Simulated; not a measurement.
# Scatterers in a Ni chain started as a zigzag, part 3 of 6

Which defect blocks the current most, and in which spin?

DFT PBE, plane waves, PAW; relaxation of a chain's period (the session's first sound run).

So far, absolute moment (μB): step 2 (relaxing the period) 2.09; step 3 (channels of the lead, other starting moments, k-mesh 1×1×35) 2.02.

## 4. Relaxing the junction, defect OH placed at the side, top site

This step: DFT PBE, plane waves, PAW; relaxation of a junction in a chain, ends held.

System of this step: Ni chain started as a zigzag, OH placed at the side, top site. The cell holds 18 atoms: 16 Ni, 1 O and 1 H. Its edges and angles: a = 9.000 Å, b = 7.500 Å, c = 18.460 Å, α = 90.0°, β = 90.0°, γ = 90.0°. Regions: held atoms, 12 atoms (12 Ni); free atoms, 6 atoms (4 Ni, 1 O and 1 H). Vacuum lies along a and b. The structure's axis is c.

6 atoms at the defect are free to relax, while 12 stay where the perfect chain has them, so that the ends still repeat as a lead.

input.yaml

```yaml
crystal:
  lattice:
    - [9.0, 0.0, 0.0]
    - [0.0, 7.5, 0.0]
    - [0.0, 0.0, 18.4601903555]
  atoms:
    - { symbol: Ni, position: [0.389108038, 0.5, 0.0], spin: 0.95 }
    - { symbol: Ni, position: [0.610891962, 0.5, 0.0625], spin: 0.95 }
    - { symbol: Ni, position: [0.389108038, 0.5, 0.125], spin: 0.95 }
    - { symbol: Ni, position: [0.610891962, 0.5, 0.1875], spin: 0.95 }
    - { symbol: Ni, position: [0.389108038, 0.5, 0.25], spin: 0.95 }
    - { symbol: Ni, position: [0.610891962, 0.5, 0.3125], spin: 0.95 }
    - { symbol: Ni, position: [0.389108038, 0.5, 0.375], spin: 0.95 }
    - { symbol: Ni, position: [0.610891962, 0.5, 0.4375], spin: 0.95 }
    - { symbol: Ni, position: [0.389108038, 0.5, 0.5], spin: 0.95 }
    - { symbol: Ni, position: [0.610891962, 0.5, 0.5625], spin: 0.95 }
    - { symbol: Ni, position: [0.389108038, 0.5, 0.625], spin: 0.95 }
    - { symbol: Ni, position: [0.610891962, 0.5, 0.6875], spin: 0.95 }
    - { symbol: Ni, position: [0.389108038, 0.5, 0.75], spin: 0.95 }
    - { symbol: Ni, position: [0.610891962, 0.5, 0.8125], spin: 0.95 }
    - { symbol: Ni, position: [0.389108038, 0.5, 0.875], spin: 0.95 }
    - { symbol: Ni, position: [0.610891962, 0.5, 0.9375], spin: 0.95 }
    - { symbol: O, position: [0.389108038, 0.745733333, 0.5], spin: 0.3 }
    - { symbol: H, position: [0.389108038, 0.875066667, 0.527085311] }
magnetization:
  spin_polarized: true
kpoints:
  mp_grid: { grid: [1, 1, 4] }
scf:
  occupations: { method: fermi_dirac, width: 0.05 }
hamiltonian:
  xc: pbe
relax:
  constraints: [{ sites: [0, 1, 2, 3, 4, 5, 10, 11, 12, 13, 14, 15] }]
  f_tol: 0.03
  max_steps: 40
```

Command:

```bash
> dft run input.yaml --threads 4 --pin off --max-ram 8192MiB --backend cpu --events-out ev --progress --plain --runs-dir out
```

Numbers of over 12 decimals in the logs are rounded to 6 here.

Output:

```text
[...]
Crystal: 18 atoms, lattice volume = 1246.063 Å³
Basis set: ecut = 420 eV, 24355 PW (Γ), exchange–correlation on 128×108×250 points (8 copies of the dense FFT grid, shifted against one another)
Bands: 187, of which v1, the nominal top of the filled ones, is band 148 counted from 1 (147 counted from 0)
Symmetry: 1 space group operations
[...]
k-points: 3 of 4 (time reversal used)
[...]
Starting moments: Σ|m| = 15.5 μB on 17 of 18 sites
[...]
SCF iter   1: F=—  HF=-93963.016617 eV  |F-HF|=—  |Δ(HF+E_count)|=         —  Δρ=2.71e-2 (↑2.71e-2 ↓1.87e-2)  dr2=3.39e1  dr2_m=7.95e-1  M=15.641 μB ∫|m|=16.302 μB  β_m=0.30  ethr=3.10e-3  ⟨swp⟩=7.5  Hψ=5230  notcnv=0  defer=20
[...]
SCF iter  12: F=-93985.441685 eV  HF=-93985.441692 eV  |F-HF|=7.40e-6  |Δ(HF+E_count)|=   6.59e-7  Δρ=2.58e-5 (↑7.32e-6 ↓2.58e-5)  dr2=8.69e-6  dr2_m=1.58e-6  M=15.288 μB ∫|m|=16.470 μB  ethr=5.21e-9  ⟨swp⟩=2.0  Hψ=3155  notcnv=0
SCF 1 converged in 12 iterations: F = -93985.441685 eV  dr2 = 8.69e-6
[...]
relax step   1: F+E_penalty+E_count = -93985.44168479 eV  Δ(F+E_penalty+E_count) = +0.000e0 eV  max|allowed force component| = 3.592e0 eV/Å  Δτ_max = 0.0000 Å  (12 SCF iters, dr2 threshold 2.25e-5 eV, accepted)
[...]
SCF iter   9: F=-93985.884771 eV  HF=-93985.884812 eV  |F-HF|=4.15e-5  |Δ(HF+E_count)|=   4.97e-7  Δρ=5.21e-5 (↑1.04e-5 ↓5.21e-5)  dr2=4.46e-5  dr2_m=6.14e-6  M=15.117 μB ∫|m|=16.341 μB  ethr=9.04e-9  ⟨swp⟩=2.0  Hψ=2980  notcnv=0
SCF 2 converged in 9 iterations: F = -93985.884771 eV  dr2 = 4.46e-5
relax step   2: F+E_penalty+E_count = -93985.88477054 eV  Δ(F+E_penalty+E_count) = -4.431e-1 eV  max|allowed force component| = 1.896e0 eV/Å  Δτ_max = 0.1929 Å  (9 SCF iters, dr2 threshold 1.00e-4 eV, accepted)
SCF iter   1: F=—  HF=-93986.246745 eV  |F-HF|=—  |Δ(HF+E_count)|=         —  Δρ=5.42e-3 (↑3.86e-3 ↓5.42e-3)  dr2=2.95e-1  dr2_m=6.42e-2  M=14.871 μB ∫|m|=16.150 μB  β_m=0.30  ethr=5.53e-4  ⟨swp⟩=5.0  Hψ=3517  notcnv=0  defer=122
[...]
SCF iter   9: F=-93986.313816 eV  HF=-93986.313894 eV  |F-HF|=7.80e-5  |Δ(HF+E_count)|=   6.35e-6  Δρ=8.05e-5 (↑2.18e-5 ↓8.05e-5)  dr2=8.50e-5  dr2_m=1.26e-5  M=14.887 μB ∫|m|=16.164 μB  ethr=2.23e-8  ⟨swp⟩=2.2  Hψ=3318  notcnv=0
SCF 3 converged in 9 iterations: F = -93986.313816 eV  dr2 = 8.50e-5
relax step   3: F+E_penalty+E_count = -93986.31381625 eV  Δ(F+E_penalty+E_count) = -4.290e-1 eV  max|allowed force component| = 9.901e-1 eV/Å  Δτ_max = 0.1967 Å  (9 SCF iters, dr2 threshold 1.00e-4 eV, accepted)
[... from here on, the SCF cycles and remarks between the steps are left out ...]
relax step   4: F+E_penalty+E_count = -93986.64032687 eV  Δ(F+E_penalty+E_count) = -3.265e-1 eV  max|allowed force component| = 9.639e-1 eV/Å  Δτ_max = 0.1950 Å  (9 SCF iters, dr2 threshold 1.00e-4 eV, accepted)
relax step   5: F+E_penalty+E_count = -93986.86346046 eV  Δ(F+E_penalty+E_count) = -2.231e-1 eV  max|allowed force component| = 5.097e-1 eV/Å  Δτ_max = 0.1949 Å  (9 SCF iters, dr2 threshold 1.00e-4 eV, accepted)
relax step   6: F+E_penalty+E_count = -93986.96945003 eV  Δ(F+E_penalty+E_count) = -1.060e-1 eV  max|allowed force component| = 5.439e-1 eV/Å  Δτ_max = 0.1935 Å  (9 SCF iters, dr2 threshold 7.26e-5 eV, accepted)
relax step   7: F+E_penalty+E_count = -93987.03951637 eV  Δ(F+E_penalty+E_count) = -7.007e-2 eV  max|allowed force component| = 3.005e-1 eV/Å  Δτ_max = 0.2000 Å  (10 SCF iters, dr2 threshold 8.27e-5 eV, accepted)
relax step   8: F+E_penalty+E_count = -93987.09880362 eV  Δ(F+E_penalty+E_count) = -5.929e-2 eV  max|allowed force component| = 1.872e-1 eV/Å  Δτ_max = 0.2000 Å  (10 SCF iters, dr2 threshold 2.76e-5 eV, accepted)
relax step   9: F+E_penalty+E_count = -93987.15509062 eV  Δ(F+E_penalty+E_count) = -5.629e-2 eV  max|allowed force component| = 5.700e-1 eV/Å  Δτ_max = 0.1949 Å  (11 SCF iters, dr2 threshold 1.07e-5 eV, accepted)
relax step  10: F+E_penalty+E_count = -93987.23611432 eV  Δ(F+E_penalty+E_count) = -8.102e-2 eV  max|allowed force component| = 6.593e-1 eV/Å  Δτ_max = 0.1957 Å  (8 SCF iters, dr2 threshold 1.00e-4 eV, accepted)
relax step  11: F+E_penalty+E_count = -93987.37121569 eV  Δ(F+E_penalty+E_count) = -1.351e-1 eV  max|allowed force component| = 5.490e-1 eV/Å  Δτ_max = 0.1951 Å  (8 SCF iters, dr2 threshold 1.00e-4 eV, accepted)
relax step  12: F+E_penalty+E_count = -93987.55798933 eV  Δ(F+E_penalty+E_count) = -1.868e-1 eV  max|allowed force component| = 4.767e-1 eV/Å  Δτ_max = 0.1916 Å  (7 SCF iters, dr2 threshold 1.00e-4 eV, accepted)
relax step  13: F+E_penalty+E_count = -93987.72639526 eV  Δ(F+E_penalty+E_count) = -1.684e-1 eV  max|allowed force component| = 3.770e-1 eV/Å  Δτ_max = 0.1919 Å  (9 SCF iters, dr2 threshold 1.00e-4 eV, accepted)
relax step  14: F+E_penalty+E_count = -93987.81537694 eV  Δ(F+E_penalty+E_count) = -8.898e-2 eV  max|allowed force component| = 3.079e-1 eV/Å  Δτ_max = 0.1972 Å  (9 SCF iters, dr2 threshold 8.89e-5 eV, accepted)
relax step  15: F+E_penalty+E_count = -93987.86364732 eV  Δ(F+E_penalty+E_count) = -4.827e-2 eV  max|allowed force component| = 2.019e-1 eV/Å  Δτ_max = 0.1910 Å  (10 SCF iters, dr2 threshold 5.93e-5 eV, accepted)
relax step  16: F+E_penalty+E_count = -93987.90851314 eV  Δ(F+E_penalty+E_count) = -4.487e-2 eV  max|allowed force component| = 1.455e-1 eV/Å  Δτ_max = 0.1987 Å  (12 SCF iters, dr2 threshold 1.75e-5 eV, accepted)
relax step  17: F+E_penalty+E_count = -93987.94695423 eV  Δ(F+E_penalty+E_count) = -3.844e-2 eV  max|allowed force component| = 1.443e-1 eV/Å  Δτ_max = 0.1949 Å  (12 SCF iters, dr2 threshold 9.10e-6 eV, accepted)
relax step  18: F+E_penalty+E_count = -93987.97987830 eV  Δ(F+E_penalty+E_count) = -3.292e-2 eV  max|allowed force component| = 2.371e-1 eV/Å  Δτ_max = 0.1975 Å  (11 SCF iters, dr2 threshold 1.08e-5 eV, accepted)
relax step  19: F+E_penalty+E_count = -93988.00216021 eV  Δ(F+E_penalty+E_count) = -2.228e-2 eV  max|allowed force component| = 3.018e-1 eV/Å  Δτ_max = 0.1986 Å  (8 SCF iters, dr2 threshold 5.53e-5 eV, accepted)
relax step  20: F+E_penalty+E_count = -93988.01500377 eV  Δ(F+E_penalty+E_count) = -1.284e-2 eV  max|allowed force component| = 2.938e-1 eV/Å  Δτ_max = 0.1940 Å  (8 SCF iters, dr2 threshold 9.11e-5 eV, accepted)
relax step  21: F+E_penalty+E_count = -93988.02262592 eV  Δ(F+E_penalty+E_count) = -7.622e-3 eV  max|allowed force component| = 1.384e-1 eV/Å  Δτ_max = 0.2000 Å  (8 SCF iters, dr2 threshold 8.18e-5 eV, accepted)
relax step  22: F+E_penalty+E_count = -93988.01242059 eV  Δ(F+E_penalty+E_count) = +1.021e-2 eV  max|allowed force component| = 2.123e-1 eV/Å  Δτ_max = 0.1121 Å  (11 SCF iters, dr2 threshold 4.25e-6 eV, rejected (line search))
relax step  23: F+E_penalty+E_count = -93988.02482892 eV  Δ(F+E_penalty+E_count) = -2.203e-3 eV  max|allowed force component| = 3.515e-2 eV/Å  Δτ_max = 0.0544 Å  (15 SCF iters, accepted)
relax step  24: F+E_penalty+E_count = -93988.02580334 eV  Δ(F+E_penalty+E_count) = -9.744e-4 eV  max|allowed force component| = 7.196e-2 eV/Å  Δτ_max = 0.0975 Å  (12 SCF iters, accepted)
SCF iter   1: F=—  HF=-93988.025903 eV  |F-HF|=—  |Δ(HF+E_count)|=         —  Δρ=6.94e-4 (↑6.11e-4 ↓6.94e-4)  dr2=5.72e-3  dr2_m=5.31e-4  M=14.457 μB ∫|m|=15.977 μB  β_m=0.65  ethr=1.88e-5  ⟨swp⟩=4.5  Hψ=2709  notcnv=0  defer=132
[...]
SCF iter  10: F=-93988.026004 eV  HF=-93988.026004 eV  |F-HF|=3.96e-8  |Δ(HF+E_count)|=  4.80e-10  Δρ=1.76e-6 (↑6.59e-7 ↓1.76e-6)  dr2=4.22e-8  dr2_m=5.83e-9  M=14.458 μB ∫|m|=15.978 μB  ethr=1.45e-11  ⟨swp⟩=2.0  Hψ=3472  notcnv=0
SCF 25 converged in 10 iterations: F = -93988.026004 eV  dr2 = 4.22e-8
relax step  25: F+E_penalty+E_count = -93988.02600395 eV  Δ(F+E_penalty+E_count) = -2.006e-4 eV  max|allowed force component| = 2.747e-2 eV/Å  Δτ_max = 0.0451 Å  (10 SCF iters, accepted)
SCF converged after 10 iterations
Magnetization: 14.4575 μB (154.7288 up, 140.2712 down)
Absolute magnetization: 15.9858 μB (∫|ρ↑−ρ↓|, with the PAW one-centre terms)
[...]
Per-site moments (μB) at R_I (Å): [(0.927904, 0.951025), (0.939616, 0.951025), (0.930178, 0.951025), (0.924405, 0.951025), (0.907171, 0.951025), (0.886817, 0.927063), (0.874115, 0.927063), (0.875890, 0.928243), (0.827704, 0.777961), (0.980523, 0.955595), (0.794369, 0.775926), (0.883425, 0.951025), (0.938935, 0.951025), (0.878546, 0.951025), (0.922672, 0.951025), (0.893379, 0.951025), (0.027038, 0.401537), (0.000436866, 0.401537)]
Free energy (F): -93988.026004 eV
[...]
Internal energy: -93987.729635 eV  (E = F + TS)
E sigma→0 (E₀):  -93987.877820 eV
Entropy (-TS):   -0.296369 eV (-16.465 meV/atom)
Fermi energy:    -1.200926 eV
[...]
--- Forces (eV/Å), atoms counted from 1 ---
  atom   1  Ni    -0.00732872    -0.00491511     0.08534631
  atom   2  Ni     0.03271210    -0.00857952    -0.01302234
  atom   3  Ni     0.03792915    -0.00434095     0.01972834
  atom   4  Ni    -0.13166621    -0.11411714     0.14085969
  atom   5  Ni     0.05383191    -0.06340200     0.38053383
  atom   6  Ni     0.13680120     0.18872691     0.20048929
  atom   7  Ni     0.00598811     0.00105386    -0.00050305
  atom   8  Ni    -0.00822715    -0.00173337    -0.00290031
  atom   9  Ni     0.00476784     0.00045396     0.00426550
  atom  10  Ni    -0.00084841    -0.00108445    -0.00144891
  atom  11  Ni    -0.14467178     0.15516291    -0.04332859
  atom  12  Ni    -0.08165587    -0.05040296    -0.58542274
  atom  13  Ni     0.21918392    -0.09315620    -0.20583054
  atom  14  Ni    -0.14059174    -0.01247490     0.02297717
  atom  15  Ni     0.03472885    -0.00015440    -0.01533793
  atom  16  Ni    -0.01599179     0.00724211     0.01657200
  atom  17  O      0.00103152     0.02746959    -0.00999009
  atom  18  H      0.00404994    -0.02579872     0.00701178
  max |Σ_I F_I| component: 5.04e-5 eV/Å
--- Relaxed structure (25 steps of the walk, 24 accepted, 0 SCFs on fresh bases) ---
  F+E_penalty+E_count = -93988.02600395 eV   max|allowed force component| = 2.747e-2 eV/Å
  atoms:
    - { symbol: Ni, position: [0.389108, 0.5, 0.0] }
    - { symbol: Ni, position: [0.610891962, 0.5, 0.062500] }
    - { symbol: Ni, position: [0.389108, 0.5, 0.125000] }
    - { symbol: Ni, position: [0.610891962, 0.5, 0.187500] }
    - { symbol: Ni, position: [0.389108, 0.5, 0.250000] }
    - { symbol: Ni, position: [0.610891962, 0.5, 0.3125] }
    - { symbol: Ni, position: [0.417984, 0.371507, 0.369519] }
    - { symbol: Ni, position: [0.620883, 0.454797, 0.441158] }
    - { symbol: Ni, position: [0.390631, 0.472125, 0.488152] }
    - { symbol: Ni, position: [0.596911, 0.391733, 0.565424] }
    - { symbol: Ni, position: [0.389108, 0.5, 0.625] }
    - { symbol: Ni, position: [0.610891962, 0.5, 0.6875] }
    - { symbol: Ni, position: [0.389108, 0.5, 0.750000] }
    - { symbol: Ni, position: [0.610891962, 0.5, 0.812500] }
    - { symbol: Ni, position: [0.389108, 0.5, 0.875000] }
    - { symbol: Ni, position: [0.610891962, 0.5, 0.937500] }
    - { symbol: O, position: [0.240012, 0.532450, 0.554819] }
    - { symbol: H, position: [0.202422, 0.653695, 0.550551] }
```

The job ended after 9.3 min (4 threads of Intel Xeon Platinum 8559C (Emerald Rapids), shared host; peak memory 3.8 GiB; 33 min of CPU time).

Step by step (22 of 25):

| step | energy less that of the first step (eV) | largest force component (eV/Å) |
| --- | --- | --- |
| 1 | 0.0000 | 3.5925 |
| 2 | -0.4431 | 1.8957 |
| 3 | -0.8721 | 0.9901 |
| 4 | -1.1986 | 0.9639 |
| 6 | -1.5278 | 0.5439 |
| 7 | -1.5978 | 0.3005 |
| 8 | -1.6571 | 0.1872 |
| 9 | -1.7134 | 0.5700 |
| 10 | -1.7944 | 0.6593 |
| 11 | -1.9295 | 0.5490 |
| 12 | -2.1163 | 0.4767 |
| 14 | -2.3737 | 0.3079 |
| 15 | -2.4220 | 0.2019 |
| 16 | -2.4668 | 0.1455 |
| 17 | -2.5053 | 0.1443 |
| 18 | -2.5382 | 0.2371 |
| 19 | -2.5605 | 0.3018 |
| 20 | -2.5733 | 0.2938 |
| 22 | -2.5707 | 0.2123 |
| 23 | -2.5831 | 0.0351 |
| 24 | -2.5841 | 0.0720 |
| 25 | -2.5843 | 0.0275 |

Relaxation step 22 was tried and not accepted.

The atoms that moved most (Å):

| atom | dx | dy | dz | length |
| --- | --- | --- | --- | --- |
| H18 | -1.680 | -1.660 | 0.433 | 2.401 |
| O17 | -1.342 | -1.600 | 1.012 | 2.320 |
| Ni7 | 0.260 | -0.964 | -0.101 | 1.003 |
| Ni10 | -0.126 | -0.812 | 0.054 | 0.823 |
| Ni8 | 0.090 | -0.339 | 0.068 | 0.357 |
| Ni9 | 0.014 | -0.209 | -0.219 | 0.303 |

This step gave:

```yaml
energy_at_zero_smearing: -93987.8778 eV
total_moment: 14.46 μB
absolute_moment: 15.99 μB
```

Site moment by atom:

| atom | site moment (μB) |
| --- | --- |
| Ni1 | 0.928 |
| Ni2 | 0.940 |
| Ni3 | 0.930 |
| Ni4 | 0.924 |
| Ni5 | 0.907 |
| Ni6 | 0.887 |
| Ni7 | 0.874 |
| Ni8 | 0.876 |
| Ni9 | 0.828 |
| Ni10 | 0.981 |
| Ni11 | 0.794 |
| Ni12 | 0.883 |
| Ni13 | 0.939 |
| Ni14 | 0.879 |
| Ni15 | 0.923 |
| Ni16 | 0.893 |
| O17 | 0.027 |
| H18 | 0.000 |

The largest force component on a free atom ends at 0.027 eV/Å, under the limit of 0.03. O ends nearest to H at 0.97 Å, Ni at 1.88 Å and Ni at 1.89 Å. 2 atoms of the wire itself, hydrogen apart, moved by over 0.45 Å, up to 1.00 Å.

(Part 3 of 6 ends here.)

[Logs are printed without paths, hosts, clocks, repeated set-up lines and the standing remarks that a program may print on its own settings, such as how far it seeks lower states.]

[Hosts, paths, dates, database ids (printed as entryN), source tags and the programs' standing remarks are cut or masked in the printed files.]
